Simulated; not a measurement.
# AlGaAs2 (zincblende [001] superlattice): band gap by G0W0 on PBEsol

Aim: the quasiparticle gap of AlGaAs2 (zincblende [001] superlattice), starting from PBEsol.

Calculated with an electronic-structure code; PBEsol, then G0W0 on it, plane waves, PAW.

This is a report of a sequence of runs, with most program output left out.

### 1. Starting point

The cell holds 24 atoms: 6 Ga, 12 As and 6 Al. Cell: a = 4.000 Å, b = 4.000 Å, c = 33.944 Å, α = 90.0°, β = 90.0°, γ = 90.0°. It derives from GaAs. Regions: GaAs, 12 atoms (6 Ga and 6 As); AlAs, 12 atoms (6 Al and 6 As). The structure's axis is c.

The start is a generated structure, not a measured one. The default PAW set here is soft_1. Its files were made with PBE; for other functionals the partial waves and projectors stay those of PBE.

### 2. Relaxation

The structure is relaxed first.

This step: DFT, PBEsol, plane waves, PAW.

Contents of input.yaml:

```yaml
crystal:
  lattice:
    - [4.0002798379, 0.0, 0.0]
    - [0.0, 4.0002798379, 0.0]
    - [0.0, 0.0, 33.943513366]
  atoms:
    - { symbol: Ga, position: [0.0, 0.0, 0.0208594797] }
    - { symbol: As, position: [0.5, 0.0, 0.0624738536] }
    - { symbol: Ga, position: [0.5, 0.5, 0.1040882275] }
    - { symbol: As, position: [0.0, 0.5, 0.1457026014] }
    - { symbol: Ga, position: [0.0, 0.0, 0.1873169753] }
    - { symbol: As, position: [0.5, 0.0, 0.2289313492] }
    - { symbol: Ga, position: [0.5, 0.5, 0.2705457232] }
    - { symbol: As, position: [0.0, 0.5, 0.3121600971] }
    - { symbol: Ga, position: [0.0, 0.0, 0.353774471] }
    - { symbol: As, position: [0.5, 0.0, 0.3953888449] }
    - { symbol: Ga, position: [0.5, 0.5, 0.4370032188] }
    - { symbol: As, position: [0.0, 0.5, 0.4786175927] }
    - { symbol: Al, position: [0.0, 0.0, 0.5202319666] }
    - { symbol: As, position: [0.5, 0.0, 0.561950926] }
    - { symbol: Al, position: [0.5, 0.5, 0.6036698854] }
    - { symbol: As, position: [0.0, 0.5, 0.6453888449] }
    - { symbol: Al, position: [0.0, 0.0, 0.6871078043] }
    - { symbol: As, position: [0.5, 0.0, 0.7288267637] }
    - { symbol: Al, position: [0.5, 0.5, 0.7705457232] }
    - { symbol: As, position: [0.0, 0.5, 0.8122646826] }
    - { symbol: Al, position: [0.0, 0.0, 0.853983642] }
    - { symbol: As, position: [0.5, 0.0, 0.8957026014] }
    - { symbol: Al, position: [0.5, 0.5, 0.9374215609] }
    - { symbol: As, position: [0.0, 0.5, 0.9791405203] }
kpoints:
  mp_grid: { grid: [6, 6, 1] }
hamiltonian:
  xc: pbesol
  pseudopotentials: { kind: paw, paw: { folder: "./paw" } }
scf:
  occupations: { method: fermi_dirac, width: 0.02 }
relax:
  f_tol: 0.015
  max_steps: 100
  cell: {}
```

On the command line:

```sh
dft run input.yaml --threads 3 --pin off --max-ram 92160MiB --backend cuda --events-out ev --progress --plain --runs-dir out --devices 1 --max-vram 13GiB
```

It took 31 s on 1 × NVIDIA H100 80GB HBM3 (shared by 6 runs) with 3 threads of AMD EPYC 7R13 (Zen 3), shared host; peak memory 1.1 GiB; 26 s of CPU time.

Step by step:

```
step  energy less that of the first step (eV)  largest force component (eV/Å)  pressure (GPa)  volume (Å³)
   1                                   0.0000                          0.0331            0.38       543.17
   2                                  -0.0040                          0.0053            0.02       545.88
   3                                  -0.0041                          0.0009            0.00       546.02
  4*                                  -0.0046                          0.0009            0.00       546.02
```

Relaxation steps marked * repeat the geometry before them on a plane-wave basis chosen anew for their cell, so energy and pressure can jump there.

The run keeps the 4 symmetry operations that it works with, so distortions that break them were not tested.

```
     cell as run  before   after  change
           a (Å)   4.000   4.012  +0.3 %
           b (Å)   4.000   4.012  +0.3 %
           c (Å)  33.944  33.928  -0.0 %
volume (Å³/atom)   22.63   22.75  +0.5 %
```

The atoms that moved most (Å, as changes of fractional coordinates times the final cell):

```csv
atom,dx,dy,dz,length
Ga11,0.000,0.000,-0.013,0.013
Al23,0.000,0.000,0.013,0.013
As10,0.000,0.000,-0.011,0.011
As22,0.000,0.000,0.011,0.011
As24,0.000,0.000,0.011,0.011
As12,0.000,0.000,-0.011,0.011
Ga1,0.000,0.000,0.010,0.010
Al13,0.000,0.000,-0.009,0.009
```

The program's warnings for this run: band table not solved further; pseudo functional mismatch.

### 3. Bands along the symmetry lines

Levels along a band path and on the mesh show where this functional puts the band edges.

Contents of input.yaml:

```yaml
crystal:
  lattice:
    - [4.0116911607, 0.0, 0.0]
    - [0.0, 4.0117021963, 0.0]
    - [0.0, 0.0, 33.9276930296]
  atoms:
    - { symbol: Ga, position: [0.0, 0.0, 0.0211515738] }
    - { symbol: As, position: [0.5, 0.0, 0.0626994558] }
    - { symbol: Ga, position: [0.5, 0.5, 0.1042317832] }
    - { symbol: As, position: [0.0, 0.5, 0.1457776209] }
    - { symbol: Ga, position: [0.0, 0.0, 0.1873287642] }
    - { symbol: As, position: [0.5, 0.0, 0.2288787693] }
    - { symbol: Ga, position: [0.5, 0.5, 0.2704285989] }
    - { symbol: As, position: [0.0, 0.5, 0.3119798488] }
    - { symbol: Ga, position: [0.0, 0.0, 0.3535255829] }
    - { symbol: As, position: [0.5, 0.0, 0.3950582825] }
    - { symbol: Ga, position: [0.5, 0.5, 0.4366063146] }
    - { symbol: As, position: [0.0, 0.5, 0.4783031048] }
    - { symbol: Al, position: [0.0, 0.0, 0.5199538592] }
    - { symbol: As, position: [0.5, 0.0, 0.561730503] }
    - { symbol: Al, position: [0.5, 0.5, 0.603517882] }
    - { symbol: As, position: [0.0, 0.5, 0.6453092282] }
    - { symbol: Al, position: [0.0, 0.0, 0.6870934764] }
    - { symbol: As, position: [0.5, 0.0, 0.7288794005] }
    - { symbol: Al, position: [0.5, 0.5, 0.7706651838] }
    - { symbol: As, position: [0.0, 0.5, 0.812449601] }
    - { symbol: Al, position: [0.0, 0.0, 0.8542407918] }
    - { symbol: As, position: [0.5, 0.0, 0.8960282068] }
    - { symbol: Al, position: [0.5, 0.5, 0.937804448] }
    - { symbol: As, position: [0.0, 0.5, 0.9794550753] }
kpoints:
  mp_grid: { grid: [6, 6, 2] }
  band_path:
    path:
      - [[0.0, 0.0, 0.0], [0.5, 0.0, 0.0], [0.5, 0.5, 0.0], [0.0, 0.5, 0.0], [0.0, 0.0, 0.0], [0.0, 0.0, 0.5], [0.5, 0.0, 0.5], [0.5, 0.5, 0.5], [0.0, 0.5, 0.5], [0.0, 0.0, 0.5]]
      - [[0.5, 0.0, 0.0], [0.5, 0.0, 0.5]]
      - [[0.0, 0.5, 0.0], [0.0, 0.5, 0.5]]
      - [[0.5, 0.5, 0.0], [0.5, 0.5, 0.5]]
    npoints: 10
hamiltonian:
  xc: pbesol
  pseudopotentials: { kind: paw, paw: { folder: "./paw" } }
scf:
  occupations: { method: fermi_dirac, width: 0.02 }
  n_extra_bands: 12
output:
  eigenvalues: true
  forces: true
  stress: true
  write_density: true
  write_potential: true
  elf: true
  volumetric_format: npy
```

Wall time 40 s (1 × NVIDIA H100 80GB HBM3 (shared by 6 runs) with 3 threads); peak memory 1.7 GiB.

This step gave:

```
pressure             : 0.008308 GPa
filled bands         : 138
gap                  : 0.9418 eV
valence top at       : Γ
conduction bottom at : Γ
least direct gap     : 0.9418 eV
```

Over mesh and path the gap is 0.942 eV, direct, at k = Γ. The program's warnings for this run: pseudo functional mismatch; structure snapped to symmetry.

The electronic bands at the labelled points (eV, zero at the top of the highest nominally filled band):

| point | band 135 | band 136 | band 137 | band 138 | band 139 | band 140 | band 141 | band 142 |
| --- | --- | --- | --- | --- | --- | --- | --- | --- |
| Γ | -0.36 | -0.06 | 0.00 | 0.00 | 0.94 | 1.09 | 1.28 | 1.48 |
| halfway | -0.69 | -0.58 | -0.46 | -0.24 | 1.68 | 1.78 | 1.87 | 1.98 |
| X | -1.05 | -1.05 | -1.03 | -1.03 | 1.26 | 1.28 | 1.88 | 1.89 |
| halfway | -1.84 | -1.83 | -1.80 | -1.80 | 2.12 | 2.13 | 2.18 | 2.20 |
| S | -2.51 | -2.51 | -2.51 | -2.51 | 1.16 | 1.18 | 1.72 | 1.76 |
| halfway | -1.84 | -1.83 | -1.80 | -1.80 | 2.12 | 2.13 | 2.18 | 2.20 |
| Y | -1.05 | -1.05 | -1.03 | -1.03 | 1.26 | 1.28 | 1.88 | 1.89 |
| halfway | -0.69 | -0.58 | -0.46 | -0.24 | 1.68 | 1.78 | 1.87 | 1.98 |
| Γ | -0.36 | -0.06 | 0.00 | 0.00 | 0.94 | 1.09 | 1.28 | 1.48 |
| halfway | -0.31 | -0.15 | -0.01 | -0.01 | 1.01 | 1.09 | 1.29 | 1.48 |
| Z | -0.28 | -0.27 | -0.01 | -0.01 | 1.08 | 1.11 | 1.31 | 1.49 |
| halfway | -0.64 | -0.62 | -0.43 | -0.24 | 1.64 | 1.76 | 1.88 | 1.97 |
| U | -1.07 | -1.06 | -1.03 | -1.03 | 1.31 | 1.33 | 1.71 | 1.71 |
| halfway | -1.84 | -1.84 | -1.80 | -1.80 | 2.12 | 2.13 | 2.22 | 2.22 |
| R | -2.57 | -2.57 | -2.56 | -2.56 | 1.20 | 1.23 | 1.52 | 1.52 |
| halfway | -1.84 | -1.84 | -1.80 | -1.80 | 2.12 | 2.13 | 2.22 | 2.22 |
| T | -1.07 | -1.06 | -1.03 | -1.03 | 1.31 | 1.33 | 1.71 | 1.71 |
| halfway | -0.64 | -0.62 | -0.43 | -0.24 | 1.64 | 1.76 | 1.88 | 1.97 |
| Z | -0.28 | -0.27 | -0.01 | -0.01 | 1.08 | 1.11 | 1.31 | 1.49 |
| jump to X | -1.05 | -1.05 | -1.03 | -1.03 | 1.26 | 1.28 | 1.88 | 1.89 |
| halfway | -1.07 | -1.06 | -1.03 | -1.03 | 1.28 | 1.30 | 1.78 | 1.79 |
| U | -1.07 | -1.06 | -1.03 | -1.03 | 1.31 | 1.33 | 1.71 | 1.71 |
| jump to Y | -1.05 | -1.05 | -1.03 | -1.03 | 1.26 | 1.28 | 1.88 | 1.89 |
| halfway | -1.07 | -1.06 | -1.03 | -1.03 | 1.28 | 1.30 | 1.78 | 1.79 |
| T | -1.07 | -1.06 | -1.03 | -1.03 | 1.31 | 1.33 | 1.71 | 1.71 |
| jump to S | -2.51 | -2.51 | -2.51 | -2.51 | 1.16 | 1.18 | 1.72 | 1.76 |

Electrostatic potential energy in the ca plane at fractional y = 0.000, with atoms of Ga and As and Al within 0.2 Å of it. With pseudopotentials it is smooth inside the atoms' cores, unlike the true potential.

Ten even steps from '0' (-9 eV) to '9' (26 eV), each cell a mean:
```
55555424996145555555540163024555555542036103
55555532342244555555542000134555555553100024
55555543223211345555554322321245555554322232
45555555442011035555555444101014555555544300
35555555541188214555555553048602555555554207
35555555540299304555555553069702555555554118
45555555542044014555555543025203555555554203
45555554433100145555554433200024555555433310
55555542222333455555543101233445555554200133
55555423784245555555541021034555555543012014
55555426998145555555530396024555555542069303
```
Columns run along c (16.0 Å, from fractional 0.26 to 0.73 of the cell; values clipped at the 3rd and 97th percentile), rows up along a (4.0 Å). Atoms in or near the plane, at fractional coordinates: Ga at (0.35, 0.00), As at (0.40, 0.50), Al at (0.52, 0.00), As at (0.56, 0.50), Al at (0.69, 0.00), As at (0.73, 0.50).

ELF in the ca plane at fractional y = 0.000, with atoms of Ga and As and Al within 0.2 Å of it. It is the smooth field of the valence electrons, not physical close to the nuclei.

Ten even steps from '0' (0.01) to '9' (0.90), each cell a mean:
```
00001221001232100000232011464210000123101256
10000222213565420000122126997531000013214898
31000122236876642000012369997654100011248998
53000001368755664100001368875566410000147886
64100001367511466200000257731257520000136752
64100000367411466300000257620157620000036751
63100001367633565200000268752466510000147874
42000012357876653100001369987665300001248997
20000122224676531000122248998642100012236999
00001222002354210000133003786420000123201587
00001221010232000000242041243100000124114034
```
Columns run along c (16.0 Å, from fractional 0.26 to 0.73 of the cell), rows up along a (4.0 Å). Atoms in or near the plane, at fractional coordinates: Ga at (0.35, 0.00), As at (0.40, 0.50), Al at (0.52, 0.00), As at (0.56, 0.50), Al at (0.69, 0.00), As at (0.73, 0.50).

### 4. The quasiparticle correction

G0W0 replaces the xc potential by a self-energy built once from the orbitals of the start. Levels are corrected in the window of bands that the input names, at points of the mesh.

This step: G0W0 on PBEsol, plane waves, PAW.

input.yaml, as its differences from that of step 3:

```diff
@@ -31,10 +31,3 @@
 kpoints:
-  mp_grid: { grid: [6, 6, 2] }
-  band_path:
-    path:
-      - [[0.0, 0.0, 0.0], [0.5, 0.0, 0.0], [0.5, 0.5, 0.0], [0.0, 0.5, 0.0], [0.0, 0.0, 0.0], [0.0, 0.0, 0.5], [0.5, 0.0, 0.5], [0.5, 0.5, 0.5], [0.0, 0.5, 0.5], [0.0, 0.0, 0.5]]
-      - [[0.5, 0.0, 0.0], [0.5, 0.0, 0.5]]
-      - [[0.0, 0.5, 0.0], [0.0, 0.5, 0.5]]
-      - [[0.5, 0.5, 0.0], [0.5, 0.5, 0.5]]
-    npoints: 10
+  mp_grid: { grid: [4, 4, 1] }
 hamiltonian:
@@ -43,11 +36,8 @@
 scf:
-  occupations: { method: fermi_dirac, width: 0.02 }
-  n_extra_bands: 12
-output:
-  eigenvalues: true
-  forces: true
-  stress: true
-  write_density: true
-  write_potential: true
-  elf: true
-  volumetric_format: npy
+  occupations: { method: fixed }
+gw:
+  n_empty_bands: 1629
+  ecut_chi: 120.0
+  qp_bands: [v4, c4]
+  qp_kpoints: band_edges
+  screening: { model: contour_deformation }
```

Run time: 2.7 min. Hardware: 1 × NVIDIA H100 80GB HBM3 (shared by 6 runs) with 3 threads; peak memory 6.4 GiB; 2.8 min of CPU time.

Numbers from this step:

- bands summed: 1767
- RPA ε∞ on this mesh (eigenvalues): 13.71, 18.87, 18.87
- plane waves in the screening matrix: 1609
- q-points in the mesh: 16
- G0W0 gap over the corrected points: 1.663 eV
- k of the valence top: 0, 0, 0
- k of the conduction bottom: 0, 0, 0
- starting gap on the mesh: 0.9300 eV
- Z at the valence top: 0.7635
- Z at the conduction bottom: 0.7788
- least direct G0W0 gap over the corrected points: 1.663 eV

Over 4 of 6 irreducible mesh points the G0W0 gap is 1.663 eV, direct, at k = Γ. The PBEsol gap of this run on the mesh is 0.930 eV. Other states bound it: the two that bound the G0W0 gap lie 1.064 eV apart in PBEsol, so state for state the correction is 1.663 − 1.064 = +0.599 eV, while gap against gap it is 1.663 − 0.930 = +0.733 eV. The start of this run differs from the step before in mesh (6×6×2 and 4×4×1). The program's warnings for this run: pseudo functional mismatch; structure snapped to symmetry.

Labels follow the order of the start: v1 is the top filled band, c1 the lowest empty one; levels that stay degenerate share a row, the window can cut a multiplet, doubted levels are not marked in this list, bands outside the window were not corrected, and the list may be a part of the corrected levels. Levels before and after the correction, in eV, zero at the valence-band top of each column:

```csv
,conduction bottom,valence top
Kohn-Sham,0.93,0.00
G0W0,1.66,0.00
```

```csv
,level,occupation,energy (eV)
Kohn-Sham,Γ v4,2,-0.366
Kohn-Sham,Γ v3,2,-0.071
Kohn-Sham,Γ v2-v1,2,0.000
Kohn-Sham,Γ c1,0,0.930
Kohn-Sham,Γ c2,0,1.064
Kohn-Sham,Γ c3,0,1.255
Kohn-Sham,Γ c4,0,1.466
G0W0,Γ v4,2,-0.388
G0W0,Γ v3,2,-0.039
G0W0,Γ v2-v1,2,0.000
G0W0,Γ c1,0,1.749
G0W0,Γ c2,0,1.663
G0W0,Γ c3,0,1.825
G0W0,Γ c4,0,2.008
```

The parts of the quasiparticle energy for the two states that bound the G0W0 gap, in eV on the run's own scale (QP = start + Σx + Σc − Vxc, with Σc at the quasiparticle energy):

| edge | k | band | start | Σx | Σc | Vxc | Z | QP |
| --- | --- | --- | --- | --- | --- | --- | --- | --- |
| valence top | Γ | 137 | 6.959 | −16.662 | 1.116 | −15.085 | 0.763 | 6.497 |
| conduction bottom | Γ | 140 | 8.022 | −6.114 | −3.746 | −9.998 | 0.779 | 8.160 |

### 5. Spin-orbit coupling

This run has two-component orbitals with spin-orbit coupling.

This step: DFT, PBEsol with spin-orbit coupling, plane waves, PAW.

input.yaml, as its differences from that of step 4:

```diff
@@ -31,13 +31,26 @@
 kpoints:
-  mp_grid: { grid: [4, 4, 1] }
+  mp_grid: { grid: [6, 6, 2] }
+  band_path:
+    path:
+      - [0.0, 0.0, 0.0]
+      - [0.5, 0.0, 0.0]
+      - [0.5, 0.5, 0.0]
+      - [0.0, 0.5, 0.0]
+      - [0.0, 0.0, 0.5]
+      - [0.5, 0.0, 0.5]
+      - [0.5, 0.5, 0.5]
+      - [0.0, 0.5, 0.5]
+    npoints: 1
 hamiltonian:
   xc: pbesol
-  pseudopotentials: { kind: paw, paw: { folder: "./paw" } }
+  pseudopotentials: { kind: paw_fr, paw: { folder: "./paw" } }
 scf:
-  occupations: { method: fixed }
-gw:
-  n_empty_bands: 1629
-  ecut_chi: 120.0
-  qp_bands: [v4, c4]
-  qp_kpoints: band_edges
-  screening: { model: contour_deformation }
+  occupations: { method: fermi_dirac, width: 0.02 }
+  n_extra_bands: 24
+magnetization:
+  noncollinear: true
+  spin_orbit: true
+output:
+  eigenvalues: true
+  forces: true
+  stress: true
```

Run time: 24 s. Hardware: 1 × NVIDIA H100 80GB HBM3 (shared by 6 runs) with 3 threads; peak memory 2 GiB.

Numbers from this step:

```
pressure             : 0.003331 GPa
gap                  : 0.8390 eV
valence top at       : Γ
conduction bottom at : Γ
least direct gap     : 0.8390 eV
```

Over mesh and listed points the gap is 0.839 eV, direct, at k = Γ. PBEsol+SOC against PBEsol: 0.839 − 0.942 = −0.103 eV, with the same mesh, set of files (read in its fully relativistic form for the spin-orbit run) and cutoff, and both edges at the same k points. The spin-orbit run sees mesh and listed points alone, so its gap is an upper bound: the coupling can move an edge off these points, the more so as this crystal has no centre of inversion, and the change over the zone, its sign included where it is small, is not known. The program's warnings for this run: pseudo functional mismatch; structure snapped to symmetry.

### 6. Side by side

Each gap is the least one over the points named; times are wall times on shared hosts, not benchmarks. A G0W0 time includes the run's own self-consistent start. Runs with listed points see these and the mesh alone, so an edge that moves elsewhere is missed. Rows marked * are further runs, not shown as steps, whose inputs differ from the G0W0 step on the same start in the columns given; solver thresholds can differ too.

```
       level   mesh       files, cutoff  bands summed, screening                          points  gap (eV)  valence top  conduction bottom  least direct gap (eV)     time
      PBEsol  6×6×2  soft_1 PAW, 420 eV                        -                   mesh and path     0.942            Γ                  Γ                  0.942     40 s
  PBEsol+SOC  6×6×2  soft_1 PAW, 420 eV                        -          mesh and listed points     0.839            Γ                  Γ                  0.839     24 s
G0W0@PBEsol*  4×4×1  soft_1 PAW, 420 eV               802, 66 eV  4 of 6 irreducible mesh points     1.510            Γ                  Γ                  1.510     59 s
 G0W0@PBEsol  4×4×1  soft_1 PAW, 420 eV             1767, 120 eV  4 of 6 irreducible mesh points     1.663            Γ                  Γ                  1.663  2.7 min
```

### 7. Summary of results

```json
{
  "PBEsol gap over mesh and path": "0.942 eV, direct, at k = Γ",
  "G0W0@PBEsol gap over 4 of 6 irreducible mesh points": "1.663 eV, direct, at k = Γ",
  "PBEsol+SOC gap over mesh and listed points": "0.839 eV",
  "GW settings": "4×4×1 mesh, 1629 empty bands, screening to 120 eV",
  "known limits": "finite bands, screening cutoff and k mesh; no spin-orbit coupling in G0W0; d shells not analysed"
}
```

**Reading.** Over 4 of 6 irreducible mesh points the G0W0 gap is 1.663 eV, direct, at k = Γ. The PBEsol gap of this run on the mesh is 0.930 eV. Other states bound it: the two that bound the G0W0 gap lie 1.064 eV apart in PBEsol, so state for state the correction is 1.663 − 1.064 = +0.599 eV, while gap against gap it is 1.663 − 0.930 = +0.733 eV. The valence state moves by 6.497 − 6.959 = −0.462 eV and the conduction state by 8.160 − 8.022 = +0.138 eV, on the run's own scale; with 802 bands the edge states move by −0.178 and +0.269 eV, so the split between the edges depends on the bands and cutoff. Both edges that PBEsol shows over mesh and path lie at k points where levels were corrected. Levels at other points were not corrected, so a lower G0W0 gap elsewhere in the zone is not ruled out. From 802 bands and 66 eV to 1767 bands and 120 eV the gap moves by 1.663 − 1.510 = +0.153 eV; bands and screening cutoff rise together, so their parts are not told apart. Two runs can't test a law of convergence, so the limit is not known. PBEsol+SOC against PBEsol: 0.839 − 0.942 = −0.103 eV, with the same mesh, set of files (read in its fully relativistic form for the spin-orbit run) and cutoff, and both edges at the same k points. The spin-orbit run sees mesh and listed points alone, so its gap is an upper bound: the coupling can move an edge off these points, the more so as this crystal has no centre of inversion, and the change over the zone, its sign included where it is small, is not known. What spin-orbit coupling does to the G0W0 levels was not computed, so no sum with the G0W0 gap is formed. For the G0W0 step: the program's warnings for this run: pseudo functional mismatch; structure snapped to symmetry. For the further run with 802 bands on the 4×4×1 mesh, the program warns: pseudo functional mismatch; structure snapped to symmetry. The G0W0 runs are scalar-relativistic. One-shot GW is known to converge slowly in bands for compounds with shallow d shells. The cell holds Ga; the filling of the d shell and its place against the gap were not analysed here. No pair of G0W0 runs that differ in the mesh alone is shown (4×4×1 is a supercell whose nearest images lie 16 Å apart), so the error from the mesh is not known here. G0W0 is shown with one set of atomic data (soft_1 PAW), so the error from the files is not known here.

[Paths, hosts, dates, memory and timing lines, banners, echoed tables and standing remarks are left out of the program output.]

[Logs are printed without paths, hosts, clocks, repeated set-up lines and the standing remarks that a program may print on its own settings, such as how far it seeks lower states.]

[Runs of the session that timed out or met a known fault of the program may be left out.]

[Cells called generated may have been cut or substituted from an entry of the Crystallography Open Database or the Materials Project.]

[Hosts, paths, dates, database ids (printed as entryN), source tags and the programs' standing remarks are cut or masked in the printed files.]

[Where an RPA ε∞ is given, it is that of the G0W0 mesh and is not shown converged in it. Names of k-points follow the symmetry that the program found, which can be lower than the space group named. Band edges on a path are those of the sampled points; other points can move an edge, and change direct to indirect where valleys lie close.]

[Hybrid gaps are those of their k-mesh and are not shown converged in it.]
